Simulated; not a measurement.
## Simulated STM of Ni(110)-(1x2)-Sb surface alloy

Aim: Tersoff-Hamann images and vacuum spectra of Ni(110)-(1x2)-Sb surface alloy.

Method: plane-wave DFT, LDA, built-in PAW, in the first sound run; inputs show where later runs differ.

This is a report of a sequence of runs, with most program output left out.

### Step 1. Starting point

The cell holds 10 atoms: 9 Ni and 1 Sb. Its edges and angles: a = 7.040 Å, b = 2.489 Å, c = 22.518 Å, α = 90.0°, β = 90.0°, γ = 90.0°. Vacuum lies along c.

### Step 2. Relaxing the slab

The structure is relaxed first, because levels and dipoles at a surface follow the positions of the outer atoms.

input.yaml reads:

```yaml
crystal:
  lattice:
    - [7.04, 0.0, 0.0]
    - [0.0, 2.4890158698, 0.0]
    - [0.0, 0.0, 22.5180317396]
  atoms:
    - { symbol: Ni, position: [0.0, 0.0, 0.3774752651], spin: 0.7 }
    - { symbol: Ni, position: [0.5, 0.0, 0.3774752651], spin: 0.7 }
    - { symbol: Ni, position: [0.25, 0.5, 0.4327424372], spin: 0.7 }
    - { symbol: Ni, position: [0.75, 0.5, 0.4327424372], spin: 0.7 }
    - { symbol: Ni, position: [0.0, 0.0, 0.4880096092], spin: 0.7 }
    - { symbol: Ni, position: [0.5, 0.0, 0.4880096092], spin: 0.7 }
    - { symbol: Ni, position: [0.25, 0.5, 0.5432767813], spin: 0.7 }
    - { symbol: Ni, position: [0.75, 0.5, 0.5432767813], spin: 0.7 }
    - { symbol: Ni, position: [0.0, 0.0, 0.5985439534], spin: 0.7 }
    - { symbol: Sb, position: [0.5, 0.0, 0.6225247349] }
magnetization:
  spin_polarized: true
kpoints:
  mp_grid: { grid: [4, 11, 1] }
hamiltonian:
  xc: lda
scf:
  occupations: { method: fermi_dirac, width: 0.1 }
  convergence: { dr2_threshold: 1.0e-08 }
efield:
  axis: 3
  dipole_correction: true
  ramp_position: 0.97
  ramp_width: 0.06
relax:
  f_tol: 0.015
  max_steps: 90
  constraints: [{ sites: [0, 1, 2, 3] }]
output:
  write_potential: true
  write_density: true
  volumetric_format: npy
```

The run is started by

```
$ dft run input.yaml --threads 4 --pin off --max-ram 6144MiB --backend cpu --events-out ev --progress --plain --runs-dir out
```

Wall time 6.3 min (4 threads of Arm Neoverse V2, shared host); peak memory 1.8 GiB.

Relaxation path:

| step | energy less that of the first step (eV) | largest force component (eV/Å) |
| --- | --- | --- |
| 1 | 0.0000 | 1.3490 |
| 2 | -0.3165 | 1.0229 |
| 3 | -0.5493 | 0.3413 |
| 4 | -0.5771 | 0.0421 |
| 5 | -0.5778 | 0.0277 |
| 6 | -0.5779 | 0.0032 |

Forces are held to the 4 operations that the run works with; a distortion that breaks them can't arise in this run.

The atoms that moved most (Å):

| atom | dx | dy | dz | length |
| --- | --- | --- | --- | --- |
| Sb10 | 0.000 | 0.000 | -0.479 | 0.479 |
| Ni9 | 0.000 | 0.000 | -0.318 | 0.318 |
| Ni5 | 0.000 | 0.000 | -0.148 | 0.148 |
| Ni6 | 0.000 | 0.000 | -0.110 | 0.110 |
| Ni7 | -0.024 | 0.000 | -0.092 | 0.095 |
| Ni8 | 0.024 | 0.000 | -0.092 | 0.095 |

Numbers from this step:

```
energy at zero smearing        : -58290.3184 eV
total moment                   : 4.728 μB
work function, upper face      : 4.403 eV
work function, lower face      : 4.841 eV
dipole along the normal        : 0.04244 e·Å
step between the vacuum levels : -0.4383 eV
```

Site moment by atom:

| atom | site moment (μB) |
| --- | --- |
| Ni1 | 0.744 |
| Ni2 | 0.726 |
| Ni3 | 0.630 |
| Ni4 | 0.630 |
| Ni5 | 0.562 |
| Ni6 | 0.446 |
| Ni7 | 0.271 |
| Ni8 | 0.271 |
| Ni9 | 0.599 |
| Sb10 | -0.001 |

The relaxation took 6 steps and lowered the energy by 0.58 eV; the largest force on the free atoms ends at 0.0032 eV/Å.

The work function of the upper face is 4.40 eV.

### Step 3. Images and spectra

This step: plane-wave DFT, LDA, built-in PAW; Tersoff-Hamann images.

In the Tersoff-Hamann model the current follows the density of the states between the Fermi level and the bias, at the tip's place. That density is a faint tail, so the mesh is dense, empty bands are added and converged tightly, and narrow windows give the spectrum.

input.yaml reads:

```yaml
crystal:
  lattice:
    - [7.04, 0.0, 0.0]
    - [0.0, 2.4890158698, 0.0]
    - [0.0, 0.0, 22.5180317396]
  atoms:
    - { symbol: Ni, position: [0.0, 0.0, 0.3774752651], spin: 0.7 }
    - { symbol: Ni, position: [0.5, 0.0, 0.3774752651], spin: 0.7 }
    - { symbol: Ni, position: [0.25, 0.5, 0.4327424372], spin: 0.7 }
    - { symbol: Ni, position: [0.75, 0.5, 0.4327424372], spin: 0.7 }
    - { symbol: Ni, position: [0.0, 0.0, 0.4814213989], spin: 0.7 }
    - { symbol: Ni, position: [0.5, 0.0, 0.4831081852], spin: 0.7 }
    - { symbol: Ni, position: [0.2465660871, 0.5, 0.5392014991], spin: 0.7 }
    - { symbol: Ni, position: [0.7534339129, 0.5, 0.5392014991], spin: 0.7 }
    - { symbol: Ni, position: [0.0, 0.0, 0.584402481], spin: 0.7 }
    - { symbol: Sb, position: [0.5, 0.0, 0.601242677] }
magnetization:
  spin_polarized: true
kpoints:
  mp_grid: { grid: [10, 24, 1] }
hamiltonian:
  xc: lda
scf:
  occupations: { method: fermi_dirac, width: 0.05 }
  convergence: { dr2_threshold: 1.0e-09 }
  n_extra_bands: 22
efield:
  axis: 3
  dipole_correction: true
  ramp_position: 0.97
  ramp_width: 0.06
output:
  band_densities:
    - { e_range: [-0.3, 0] }
    - { e_range: [-1.0, 0] }
    - { e_range: [-2.0, 0] }
    - { e_range: [0, 0.3] }
    - { e_range: [0, 1.0] }
    - { e_range: [0, 2.0] }
    - { e_range: [-2.0, -1.8] }
    - { e_range: [-1.8, -1.6] }
    - { e_range: [-1.6, -1.4] }
    - { e_range: [-1.4, -1.2] }
    - { e_range: [-1.2, -1.0] }
    - { e_range: [-1.0, -0.8] }
    - { e_range: [-0.8, -0.6] }
    - { e_range: [-0.6, -0.4] }
    - { e_range: [-0.4, -0.2] }
    - { e_range: [-0.2, 0.0] }
    - { e_range: [0.0, 0.2] }
    - { e_range: [0.2, 0.4] }
    - { e_range: [0.4, 0.6] }
    - { e_range: [0.6, 0.8] }
    - { e_range: [0.8, 1.0] }
    - { e_range: [1.0, 1.2] }
    - { e_range: [1.2, 1.4] }
    - { e_range: [1.4, 1.6] }
    - { e_range: [1.6, 1.8] }
    - { e_range: [1.8, 2.0] }
  band_residual_tolerance: 0.0001
  dos: { projected: true, e_range: [-5, 4] }
  write_potential: true
  write_density: true
  volumetric_format: npy
```

It took 8 min on 4 threads; peak memory 4.2 GiB.

This step gave:

| Quantity | Value |
| --- | --- |
| energy at zero smearing | -58290.3239 eV |
| total moment | 4.993 μB |
| work function, upper face | 4.394 eV |
| dipole along the normal | 0.04332 e·Å |
| decay constant at -0.3 V | 1.201 Å⁻¹ |
| decay constant at -1 V | 1.226 Å⁻¹ |
| decay constant at -2 V | 1.267 Å⁻¹ |
| decay constant at +0.3 V | 1.143 Å⁻¹ |
| decay constant at +1 V | 1.125 Å⁻¹ |
| decay constant at +2 V | 0.9425 Å⁻¹ |
| step between the vacuum levels | -0.4473 eV |

Tip height over the top atom over a1 and a2. Constant current at the density 8.259e-05 e/Å^3, sample bias +0.3 V.

Ten even steps from '_' (2.77 Å) to '@' (3.25 Å):
```
==----::..__..--++##%%@@@@@@%%##++--..__..::----
==----::..__..--++##%%@@@@@@%%##++--..__..::----
==----::..__..::==**%%@@@@@@%%**==::..__..::----
==----::..__..::==**%%@@@@@@%%**==::..__..::----
------::..____::==**%%%%@@%%%%**==::____..::----
----::..______::==**##%%@@%%##**==::______..::--
----::..______..==**##%%%%%%##**==..______..::--
----::..______..--++##%%%%%%##++--..______..::--
----::..______..--++##%%%%%%##++--..______..::--
----::..______..--++##%%%%%%##++--..______..::--
----::..______..==**##%%%%%%##**==..______..::--
----::..______::==**##%%@@%%##**==::______..::--
------::..____::==**%%%%@@%%%%**==::____..::----
==----::..__..::==**%%@@@@@@%%**==::..__..::----
==----::..__..::==**%%@@@@@@%%**==::..__..::----
==----::..__..--++##%%@@@@@@%%##++--..__..::----
==----::..__..--++##%%@@@@@@%%##++--..__..::----
====--::..__..--++##%%@@@@@@%%##++--..__..::--==
```
Columns: a1 from 0 to 0.958; rows upwards: a2 from 0 to 0.944.

Tip height over the top atom over a1 and a2. Constant current at the density 2.710e-06 e/Å^3, sample bias +0.3 V.

Ten even steps from '0' (4.41 Å) to '9' (4.64 Å):
```
211000125789998752100011
211000124689998642100011
211000124689998642100011
211000124689998642100011
211000124689998642100011
211000024689998642000011
211000024689998642000011
211000024689998642000011
211000024689998642000011
211000024689998642000011
211000024689998642000011
211000024689998642000011
211000124689998642100011
211000124689998642100011
211000124689998642100011
211000124689998642100011
211000125789998752100011
211000125789998752100011
```
Columns: a1 from 0 to 0.958; rows upwards: a2 from 0 to 0.944.

Tip height over the top atom over a1 and a2. Constant current at the density 2.445e-06 e/Å^3, sample bias +0.3 V, tip polarisation 0.4 along the up spin.

Ten even steps from '0' (4.36 Å) to '9' (4.68 Å):
```
000000135789998753100000
000000135789998753100000
000000135789998753100000
000000135789998753100000
000000135789998753100000
000000135789998753100000
000000135789998753100000
000000135789998753100000
000000135789998753100000
000000135789998753100000
000000135789998753100000
000000135789998753100000
000000135789998753100000
000000135789998753100000
000000135789998753100000
000000135789998753100000
000000135789998753100000
000000135789998753100000
```
Columns: a1 from 0 to 0.958; rows upwards: a2 from 0 to 0.944.

Tip height over the top atom over a1 and a2. Constant current at the density 6.701e-06 e/Å^3, sample bias -2 V, tip polarisation 0.4 along the up spin.

Ten even steps from '_' (4.38 Å) to '@' (4.67 Å):
```
____________::--++##%%@@@@@@%%##++--::__________
____________..--++##%%@@@@@@%%##++--..__________
____________..--++##%%@@@@@@%%##++--..__________
____________..--++##%%@@@@@@%%##++--..__________
____________..--++**%%@@@@@@%%**++--..__________
____________..--++**%%@@@@@@%%**++--..__________
____________..--==**%%%%@@%%%%**==--..__________
____________..--==**%%%%@@%%%%**==--..__________
____________..--==**%%%%@@%%%%**==--..__________
____________..--==**%%%%@@%%%%**==--..__________
____________..--==**%%%%@@%%%%**==--..__________
____________..--++**%%@@@@@@%%**++--..__________
____________..--++**%%@@@@@@%%**++--..__________
____________..--++##%%@@@@@@%%##++--..__________
____________..--++##%%@@@@@@%%##++--..__________
____________..--++##%%@@@@@@%%##++--..__________
____________::--++##%%@@@@@@%%##++--::__________
____________::--++##%%@@@@@@%%##++--::__________
```
Columns: a1 from 0 to 0.958; rows upwards: a2 from 0 to 0.944.

Density over a1 and a2. Constant height 4.5 Å over the top atom, sample bias -0.3 V, tip polarisation 0.4 along the up spin.

Ten even steps from '_' (1.31 × 1e-6 e/Å³) to '@' (3.18 × 1e-6 e/Å³):
```
____________..::==**%%@@@@@@%%**==::..__________
____________..::==**%%@@@@@@%%**==::..__________
____________..::==**%%@@@@@@%%**==::..__________
____________..::==**%%@@@@@@%%**==::..__________
____________..::==**##@@@@@@##**==::..__________
____________..::==**##@@@@@@##**==::..__________
____________..::==++##%%@@%%##++==::..__________
____________..::==++##%%@@%%##++==::..__________
____________..::==++##%%@@%%##++==::..__________
____________..::==++##%%@@%%##++==::..__________
____________..::==++##%%@@%%##++==::..__________
____________..::==**##@@@@@@##**==::..__________
____________..::==**##@@@@@@##**==::..__________
____________..::==**%%@@@@@@%%**==::..__________
____________..::==**%%@@@@@@%%**==::..__________
____________..::==**%%@@@@@@%%**==::..__________
____________..::==**%%@@@@@@%%**==::..__________
____________..::==**%%@@@@@@%%**==::..__________
```
Columns: a1 from 0 to 0.958; rows upwards: a2 from 0 to 0.944.

Local density of states 4 A over the top atom against energy, zero at the Fermi level; values in e/(Å³ eV):

| energy (eV) | mean over the cell | over Sb (atom 10) | over Ni (atom 9) |
| --- | --- | --- | --- |
| -1.90 | 2.4e-6 | 5.0e-6 | 1.4e-6 |
| -1.70 | 3.9e-6 | 9.7e-6 | 1.7e-6 |
| -1.50 | 4.9e-6 | 1.2e-5 | 2.4e-6 |
| -1.30 | 7.1e-6 | 1.6e-5 | 4.0e-6 |
| -1.10 | 1.1e-5 | 2.3e-5 | 7.3e-6 |
| -0.90 | 1.1e-5 | 2.0e-5 | 7.6e-6 |
| -0.70 | 1.7e-5 | 3.2e-5 | 1.2e-5 |
| -0.50 | 1.9e-5 | 2.7e-5 | 1.8e-5 |
| -0.30 | 1.7e-5 | 2.3e-5 | 2.0e-5 |
| -0.10 | 2.1e-5 | 3.8e-5 | 1.3e-5 |
| 0.10 | 2.5e-5 | 4.1e-5 | 1.8e-5 |
| 0.30 | 3.3e-5 | 4.6e-5 | 3.5e-5 |
| 0.50 | 3.1e-5 | 6.0e-5 | 1.7e-5 |
| 0.70 | 3.6e-5 | 6.9e-5 | 1.6e-5 |
| 0.90 | 1.9e-5 | 3.2e-5 | 1.5e-5 |
| 1.10 | 3.5e-5 | 7.2e-5 | 1.4e-5 |
| 1.30 | 3.5e-5 | 5.7e-5 | 2.4e-5 |
| 1.50 | 7.2e-5 | 7.0e-5 | 8.0e-5 |
| 1.70 | 1.7e-4 | 1.2e-4 | 2.5e-4 |
| 1.90 | 1.7e-4 | 8.8e-5 | 2.7e-4 |

Table of spin polarisation of the vacuum states at 4 A by energy, zero at the Fermi level:

| energy (eV) | mean over the cell | over Sb (atom 10) | over Ni (atom 9) |
| --- | --- | --- | --- |
| -1.90 | -0.149 | -0.0208 | -0.150 |
| -1.70 | 0.0150 | 0.00924 | -0.118 |
| -1.50 | 0.220 | 0.177 | 0.311 |
| -1.30 | 0.313 | 0.214 | 0.558 |
| -1.10 | 0.350 | 0.110 | 0.762 |
| -0.90 | 0.348 | 0.384 | 0.205 |
| -0.70 | -0.251 | -0.322 | -0.239 |
| -0.50 | -0.273 | -0.429 | -0.176 |
| -0.30 | 0.0446 | -0.172 | 0.293 |
| -0.10 | 0.366 | 0.515 | 0.217 |
| 0.10 | -0.126 | 0.0971 | -0.436 |
| 0.30 | -0.399 | -0.220 | -0.612 |
| 0.50 | -0.0208 | 0.0718 | -0.276 |
| 0.70 | 0.0215 | 0.0592 | -0.143 |
| 0.90 | -0.147 | -0.275 | -0.00642 |
| 1.10 | -0.202 | -0.127 | -0.308 |
| 1.30 | -0.184 | -0.274 | -0.135 |
| 1.50 | 0.667 | 0.487 | 0.800 |
| 1.70 | 0.0781 | -0.229 | 0.236 |
| 1.90 | -0.159 | -0.223 | -0.134 |

States from -1 to 0 eV. Planar mean of the window's density against height over the top atom:

| height over the top atom (Å) | planar mean of the window's density (e/Å³) |
| --- | --- |
| 1.50 | 0.00634 |
| 1.75 | 0.00370 |
| 2.00 | 0.00211 |
| 2.25 | 0.00118 |
| 2.50 | 6.6e-4 |
| 2.75 | 3.6e-4 |
| 3.00 | 2.0e-4 |
| 3.25 | 1.1e-4 |
| 3.50 | 5.8e-5 |
| 3.75 | 3.2e-5 |
| 4.00 | 1.7e-5 |
| 4.25 | 9.3e-6 |
| 4.50 | 5.0e-6 |
| 4.75 | 2.7e-6 |
| 5.00 | 1.5e-6 |
| 5.25 | 7.9e-7 |
| 5.50 | 4.3e-7 |
| 5.75 | 2.3e-7 |
| 6.00 | 1.3e-7 |
| 6.25 | 6.9e-8 |
| 6.50 | 3.8e-8 |
| 6.75 | 2.1e-8 |
| 7.00 | 1.1e-8 |

Projected DOS per atom over height of the atomic layer and energy from the Fermi level. Layers: Ni2 Ni2 Ni2 Ni2 NiSb from below.

Values in states/eV, 22 rows by 5 columns, each cell a mean:
```
0.12 0.12 0.12 0.14 0.14
0.13 0.15 0.16 0.16 0.17
0.20 0.21 0.20 0.21 0.29
0.26 0.20 0.19 0.23 0.25
0.28 0.21 0.22 0.30 0.30
0.21 0.21 0.19 0.25 0.32
0.23 0.26 0.22 0.24 0.34
0.33 0.31 0.34 0.32 0.44
0.61 0.46 0.60 0.46 0.65
2.23 1.89 1.56 1.16 1.17
2.79 2.00 2.14 2.03 1.79
4.00 3.04 2.78 2.65 2.09
3.52 2.08 2.04 2.55 1.66
3.17 2.31 2.30 2.42 1.45
2.71 2.27 2.25 2.59 1.37
2.28 2.48 2.23 2.24 1.20
1.42 1.94 1.42 1.73 0.99
1.09 2.01 1.70 1.83 1.00
0.73 1.64 1.93 1.87 1.07
0.59 1.27 1.73 1.21 0.73
0.34 0.77 1.04 0.71 0.55
0.18 0.45 0.45 0.32 0.35
```
Columns: height of the atomic layer (Å) from 8.5 to 13.3 (not evenly spaced); rows upwards: energy from the Fermi level (eV) from -4.97 to 3.92.

Site moment by atom:

| atom | site moment (μB) |
| --- | --- |
| Ni1 | 0.761 |
| Ni2 | 0.739 |
| Ni3 | 0.663 |
| Ni4 | 0.663 |
| Ni5 | 0.596 |
| Ni6 | 0.492 |
| Ni7 | 0.303 |
| Ni8 | 0.303 |
| Ni9 | 0.639 |
| Sb10 | -0.004 |

Spin density in the ca plane at fractional y = 0.000, with atoms of Ni and Sb within 0.2 Å of it.

Ten even steps from '0' (0.0 e/Å³) to '9' (2.2 e/Å³), each cell a mean:
```
00000000351000142000033000000000000000000000
00000000000000000000000000000000000000000000
00000000000000000000000000000000000000000000
00000000000000000000000000000000000000000000
00000000000000000000000000000000000000000000
00000000000000000000000000000000000000000000
00000000000000000000000000000000000000000000
00000000000000000000000000000000000000000000
00000000351000132000000000000000000000000000
00000000592000164000000000000000000000000000
00000000110000011000000000000000000000000000
00000000000000000000000000000000000000000000
00000000000000000000000000000000000000000000
00000000000000000000000000000000000000000000
00000000000000000000000000000000000000000000
00000000000000000000000000000000000000000000
00000000000000000000000000000000000000000000
00000000120000011000011000000000000000000000
00000000593000385100166100000000000000000000
```
Columns run along c (16.0 Å, from fractional 0.24 to 0.95 of the cell), rows up along a (7.0 Å). Atoms in or near the plane, at fractional coordinates: Ni at (0.38, 0.00), Ni at (0.38, 0.50), Ni at (0.48, 0.00), Ni at (0.48, 0.50), Ni at (0.58, 0.00), Sb at (0.60, 0.50).

Band density in the ca plane at fractional y = 0.000, with atoms of Ni and Sb within 0.2 Å of it.

Values in units of 1e-1 Å⁻³, 10 rows by 16 columns, each cell a mean:
```
0.0 0.0 0.5 3.8 0.1 2.4 0.4 2.8 2.9 0.1 0.0 0.0 0.0 0.0 0.0 0.0
0.0 0.0 0.1 0.1 0.0 0.1 0.1 0.1 0.2 0.0 0.0 0.0 0.0 0.0 0.0 0.0
0.0 0.0 0.0 0.0 0.0 0.0 0.0 0.0 0.0 0.0 0.0 0.0 0.0 0.0 0.0 0.0
0.0 0.0 0.2 0.3 0.0 0.2 0.1 0.0 0.1 0.1 0.0 0.0 0.0 0.0 0.0 0.0
0.0 0.0 1.1 9.5 0.3 4.6 1.0 0.1 0.1 0.1 0.0 0.0 0.0 0.0 0.0 0.0
0.0 0.0 0.8 5.2 0.2 2.4 0.6 0.0 0.1 0.1 0.0 0.0 0.0 0.0 0.0 0.0
0.0 0.0 0.1 0.1 0.0 0.1 0.0 0.0 0.1 0.0 0.0 0.0 0.0 0.0 0.0 0.0
0.0 0.0 0.0 0.0 0.0 0.0 0.0 0.0 0.0 0.0 0.0 0.0 0.0 0.0 0.0 0.0
0.0 0.0 0.1 0.3 0.0 0.2 0.1 0.2 0.3 0.0 0.0 0.0 0.0 0.0 0.0 0.0
0.0 0.0 0.6 6.7 0.1 4.4 0.6 4.6 4.7 0.1 0.0 0.0 0.0 0.0 0.0 0.0
```
Columns run along c (16.0 Å, from fractional 0.24 to 0.95 of the cell), rows up along a (7.0 Å). Atoms in or near the plane, at fractional coordinates: Ni at (0.38, 0.00), Ni at (0.38, 0.50), Ni at (0.48, 0.00), Ni at (0.48, 0.50), Ni at (0.58, 0.00), Sb at (0.60, 0.50).

[end of part 1 of 2]

[Logs are printed without paths, hosts, clocks, repeated set-up lines and the standing remarks that a program may print on its own settings, such as how far it seeks lower states.]

[Hosts, paths, dates, database ids (printed as entryN), source tags and the programs' standing remarks are cut or masked in the printed files.]
